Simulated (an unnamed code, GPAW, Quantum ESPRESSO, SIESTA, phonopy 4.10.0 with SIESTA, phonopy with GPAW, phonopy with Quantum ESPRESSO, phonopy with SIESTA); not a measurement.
# LiCaCl3 (Pm-3m): frozen phonons in the unit cell, part 3 of 3

Aim: the zone-centre modes of LiCaCl3 (Pm-3m) from the forces on displaced atoms, in more than one program.

Quantum ESPRESSO 7.5; DFT LDA, plane waves, GBRV ultrasoft pseudopotentials (first level; the others are named where they enter).

So far, highest optical zone-centre mode (no LO-TO term) (cm⁻¹): step 5 (force constants by phonopy, Quantum ESPRESSO LDA (own cell)) 328; step 8 (force constants by phonopy, GPAW LDA (own cell)) 328; step 11 (force constants by phonopy, SIESTA LDA SZP) 436.

The structure was built from a prototype and need not be the compound's stable phase.

**13. Displaced cells, SIESTA LDA DZP**

Strictly confined atomic orbitals (DZP) keep the basis small; forces then carry an error of the basis and a ripple from the real-space grid.

This step: DFT LDA, numerical atomic orbitals (DZP), PseudoDojo norm-conserving pseudopotentials converted to PSML (SIESTA 5.4.2).

The input, forces.py:

```python
import os
import numpy as np
from ase.io import read, write
from ase.units import Rydberg
from ase.calculators.siesta import Siesta
from ase.calculators.siesta.parameters import Species
from glob import glob

def calculator(label):
    return Siesta(label='siesta', directory=label, command='mpirun -n 4 siesta < PREFIX.fdf > PREFIX.out', xc='PW92', basis_set='DZP',
                  energy_shift=0.005 * Rydberg, mesh_cutoff=800 * Rydberg, spin='non-polarized', pseudo_path=os.path.abspath('pseudo'), symlink_pseudos=True,
                  species=[Species(symbol=e, basis_set='DZP', pseudopotential=e + '.psml') for e in ['Li', 'Ca', 'Cl']],
                  fdf_arguments={'kgrid.MonkhorstPack': ['4 0 0 0.0', '0 4 0 0.0', '0 0 4 0.0'], 'SCF.DM.Tolerance': 1e-6, 'MaxSCFIterations': 200, 'SCF.MustConverge': True,
                                 'ElectronicTemperature': '0.01 eV', 'SCF.Mixer.Weight': 0.2, 'SCF.Mixer.History': 8, 'Diag.ParallelOverK': True, 'PAO.Polarization.NonPerturbative': True,
                                 'Grid.CellSampling': ['0.5 0.5 0.0', '0.5 0.0 0.5', '0.0 0.5 0.5']})

forces = []
for name in sorted(glob('POSCAR-*')):
    atoms = read(name, format='vasp')
    atoms.calc = calculator(name.replace('POSCAR', 'disp'))
    forces.append(atoms.get_forces())
    print(name, 'energy', round(atoms.get_potential_energy(), 6), 'eV  largest force', round(float(abs(forces[-1]).max()), 5), 'eV/A', flush=True)
np.save('forces.npy', np.array(forces))
```

The input, POSCAR:

```
Li Ca Cl
 1.0000000000000000
     5.1833293999999981    0.0000000000000000    0.0000000000000000
     0.0000000000000000    5.1833293999999981    0.0000000000000000
     0.0000000000000000    0.0000000000000000    5.1833293999999981
 Li  Ca  Cl 
   1   1   3
Direct
  0.0000000000000000  0.0000000000000000  0.0000000000000000
  0.5000000000000000  0.5000000000000000  0.5000000000000000
  0.5000000000000000  0.5000000000000000  0.0000000000000000
  0.5000000000000000  0.0000000000000000  0.5000000000000000
  0.0000000000000000  0.5000000000000000  0.5000000000000000
```

The input, displace.py:

```python
import phonopy
from phonopy.interface.calculator import read_crystal_structure, write_supercells_with_displacements

cell, info = read_crystal_structure('POSCAR', interface_mode='vasp')
ph = phonopy.Phonopy(cell, supercell_matrix=[1, 1, 1], primitive_matrix='P')
ph.generate_displacements(distance=0.01)
write_supercells_with_displacements('vasp', ph.supercell, ph.supercells_with_displacements)
ph.save('phonopy_disp.yaml')
print(len(ph.supercells_with_displacements), 'displaced supercells of', len(ph.supercell), 'atoms')
```

Run with:

```bash
> python displace.py
> python forces.py
```

The program printed:

```text
POSCAR-001 energy -2591.193714 eV  largest force 0.00696 eV/A
POSCAR-002 energy -2591.193085 eV  largest force 0.12914 eV/A
POSCAR-003 energy -2591.193327 eV  largest force 0.10357 eV/A
```

Worked out from the results:

| Quantity | Value |
| --- | --- |
| net force left over, by displaced cell | 0, 3.70e-4, 2.10e-4 eV/Å |

The largest force components lie between 0.0070 and 0.13 eV/Å.

**14. Force constants by phonopy, SIESTA LDA DZP**

The input, phonons.py:

```python
import numpy as np
import phonopy

ph = phonopy.load('phonopy_disp.yaml', produce_fc=False, is_nac=False)
f = np.load('forces.npy')
ph.forces = f - f.mean(axis=1, keepdims=True)
ph.produce_force_constants()
ph.symmetrize_force_constants()
ph.run_qpoints([[0, 0, 0]])
print('THz', np.round(ph.qpoints.frequencies[0], 3))
ph.set_irreps([0, 0, 0], degeneracy_tolerance=0.05)
ph.show_irreps()
```

Run with:

```bash
> python phonons.py
```

The program printed:

```text
THz [-5.502 -5.502 -5.502 -2.307 -2.307 -2.307 -0.    -0.     0.     2.119
  2.119  2.119 13.12  13.12  13.12 ]

-------------------------------
  Irreducible representations
-------------------------------
q-point: [0. 0. 0.]
Point group: m-3m
Point group at q-point: m-3m

Original rotation matrices:

     1         2         3         4         5         6
 --------  --------  --------  --------  --------  --------
  1  0  0  -1  0  0   0 -1  0   0  1  0  -1  0  0   1  0  0
  0  1  0   0 -1  0   1  0  0  -1  0  0   0 -1  0   0  1  0
  0  0  1   0  0 -1   0  0  1   0  0 -1   0  0  1   0  0 -1

     7         8         9        10        11        12
 --------  --------  --------  --------  --------  --------
[...]
13        14        15        16        17        18
 --------  --------  --------  --------  --------  --------
[...]
37        38        39        40        41        42
[...]
43        44        45        46        47        48
[...]
Transformation matrix:

 1.000  0.000  0.000
 0.000  1.000  0.000
[...]
C2        sgd       C3        S6        C4        S4
[...]
C3        S6        C2        sgd       C3        S6
[...]
C4        S4        C3        S6        C4        S4
[...]
C3        S6        C2        sgd       C3        S6
 --------  --------  --------  --------  --------  --------
[...]
C2        sgd       C3        S6        C4        S4
 --------  --------  --------  --------  --------  --------
[...]
0  0 -1   0  0  1   0  0 -1   0  0  1   0  0 -1   0  0  1
  0 -1  0   0  1  0  -1  0  0   1  0  0   0  1  0   0 -1  0

Character table:

  1 (  -5.502): T1u
    ( 3,   0.0) ( 3, 180.0) ( 1,   0.0) ( 1, 180.0) ( 1, 180.0) ( 1,   0.0)
    ( 1,   0.0) ( 1, 180.0) ( 1, 180.0) ( 1,   0.0) ( 1, 180.0) ( 1,   0.0)
    ( 1, 180.0) ( 1,   0.0) ( 1, 180.0) ( 1,   0.0) ( 0,   0.0) ( 0,   0.0)
[...]
4 (  -2.307): T2u
[...]
7 (  -0.000): T1u
[...]
10 (   2.119): T1u
[...]
13 (  13.120): T1u
[...]
( 0,   0.0) ( 0,   0.0) ( 1, 180.0) ( 1,   0.0) ( 0,   0.0) ( 0,   0.0)
    ( 1, 180.0) ( 1,   0.0) ( 0,   0.0) ( 0,   0.0) ( 1,   0.0) ( 1, 180.0)
```

Numbers from this step:

```
highest optical zone-centre mode (no LO-TO term) : 437.6 cm⁻¹
lowest optical zone-centre mode                  : -183.5 cm⁻¹
```

No LO-TO term; unit eigenvectors of the mass-weighted matrix. The modes at Γ (shares of kinetic energy by element, %) (negative means imaginary):

```
mode  frequency (cm⁻¹)  symmetry  Li %  Ca %  Cl %
   1            -183.5       T1u    83     1    16
   2            -183.5       T1u    83     1    16
   3            -183.5       T1u    83     1    16
   4             -77.0       T2u     0     0   100
   5             -77.0       T2u     0     0   100
   6             -77.0       T2u     0     0   100
   7               0.0       T1u     5    26    69
   8               0.0       T1u     5    26    69
   9               0.0       T1u     5    26    69
  10              70.7       T1u    13    31    56
  11              70.7       T1u    13    31    56
  12              70.7       T1u    13    31    56
  13             437.6       T1u     0    42    58
  14             437.6       T1u     0    42    58
  15             437.6       T1u     0    42    58
```

Displacements in mode 3 (-183.5 cm⁻¹), the largest set to 1:
```
Li1 -0.01 -0.08  1.00
Ca2  0.00  0.00  0.04
Cl3  0.00  0.01  0.03
Cl4  0.00  0.00 -0.14
Cl5  0.00  0.01 -0.14
```

Displacements in mode 4 (-77.0 cm⁻¹), the largest set to 1:
```
Li1  0.00  0.00  0.00
Ca2  0.00  0.00  0.00
Cl3  0.73 -0.25  0.00
Cl4 -0.73  0.00  1.00
Cl5  0.00  0.25 -1.00
```

The highest optical mode goes from 328 cm⁻¹ in the first level to 438 cm⁻¹ in the same cell.

**15. Side by side: Quantum ESPRESSO LDA GBRV ultrasoft 45 (own cell) and SIESTA LDA DZP**

The SIESTA run has an energy shift of 0.005 Ry.

Worked out from the results:

| Quantity | Value |
| --- | --- |
| root-mean-square difference | 58.84 cm⁻¹ |
| largest difference | 110.1 cm⁻¹ |

Optical modes, paired by symmetry label. Frequencies side by side, by row:

```
q (reciprocal lattice)  mode  Quantum ESPRESSO LDA GBRV ultrasoft 45 (own cell) (cm⁻¹)  SIESTA LDA DZP (cm⁻¹)
                 0 0 0     1                                                    -184.5                 -183.5
                 0 0 0     2                                                    -184.5                 -183.5
                 0 0 0     3                                                    -184.5                 -183.5
                 0 0 0     4                                                    -48.66                 -76.95
                 0 0 0     5                                                    -48.66                 -76.95
                 0 0 0     6                                                    -48.66                 -76.95
                 0 0 0    10                                                     101.2                  70.67
                 0 0 0    11                                                     101.2                  70.67
                 0 0 0    12                                                     101.2                  70.67
                 0 0 0    13                                                     327.6                  437.6
                 0 0 0    14                                                     327.6                  437.6
                 0 0 0    15                                                     327.6                  437.6
```

The largest difference on the solved modes is 110.1 cm⁻¹, 34 % of the first level's highest frequency, on a mode that goes from 328 to 438 cm⁻¹.

**16. The ladder**

Results are set side by side.

Optical modes at the zone centre, no LO-TO term. Levels:

```
                                            level  volume (Å³/atom)  highest (cm⁻¹)  median (cm⁻¹)  lowest optical (cm⁻¹)  imaginary modes
Quantum ESPRESSO LDA GBRV ultrasoft 45 (own cell)             27.85           327.6           26.3                 -184.5                6
                          GPAW LDA 650 (own cell)             28.01           328.1           26.2                   -184                6
                                   SIESTA LDA SZP             27.85           436.5          -22.5                 -197.6                6
                                   SIESTA LDA DZP             27.85           437.6           -3.1                 -183.5                6
```

The highest mode spans 327.6 to 437.6 cm⁻¹ over the rows.

**17. Summary of results**

```
space group after relaxation                                                       : Pm-3m
highest and lowest optical mode, Quantum ESPRESSO LDA GBRV ultrasoft 45 (own cell) : 328 and -184 cm⁻¹
highest and lowest optical mode, GPAW LDA 650 (own cell)                           : 328 and -184 cm⁻¹
highest and lowest optical mode, SIESTA LDA SZP                                    : 436 and -198 cm⁻¹
highest and lowest optical mode, SIESTA LDA DZP                                    : 438 and -184 cm⁻¹
highest optical zone-centre mode (no LO-TO term) (first level)                     : 327.6 cm⁻¹
```

**Reading.** With Quantum ESPRESSO LDA the optical modes of LiCaCl3 at the zone centre run from 184i to 328 cm⁻¹, so the structure is a saddle point at this level. Without the LO-TO term the highest polar mode is the transverse one. In the first level's cell, SIESTA LDA DZP misses Quantum ESPRESSO LDA GBRV ultrasoft 45 by 18 %, and SIESTA LDA SZP, the farthest, misses it by 20 % of its highest frequency (root mean square). Each in its own relaxed cell, GPAW LDA 650 misses Quantum ESPRESSO LDA GBRV ultrasoft 45 by 0.11 % of its highest frequency (root mean square). Of the further levels SIESTA LDA SZP and SIESTA LDA DZP stand closest, 4.9 % apart by the same measure, nearer to each other than either is to the first. Imaginary modes count as negative numbers here; near zero a small change of the force constants moves a frequency far, so these shares overstate differences in soft modes and another measure could rank the levels otherwise. Where modes are paired by rank, a crossing of modes can hide larger changes than these shares show. Every level has imaginary modes at the zone centre, so this structure is a saddle point. No LO-TO term was added to the displaced-cell results, so polar modes near Γ lack their splitting. These are harmonic frequencies at zero temperature: anharmonic shifts and linewidths and thermal expansion are left out. The unnamed code's run uses PAW files made for PBE under another functional. The structure is a hypothetical one, built on a prototype.

[Host names and launcher messages were left out of these logs when they were recorded.]

[Logs are printed without paths, hosts, clocks, repeated set-up lines and the standing remarks that a program may print on its own settings, such as how far it seeks lower states.]

[Hosts, paths, dates, database ids (printed as entryN), source tags and the programs' standing remarks are cut or masked in the printed files.]
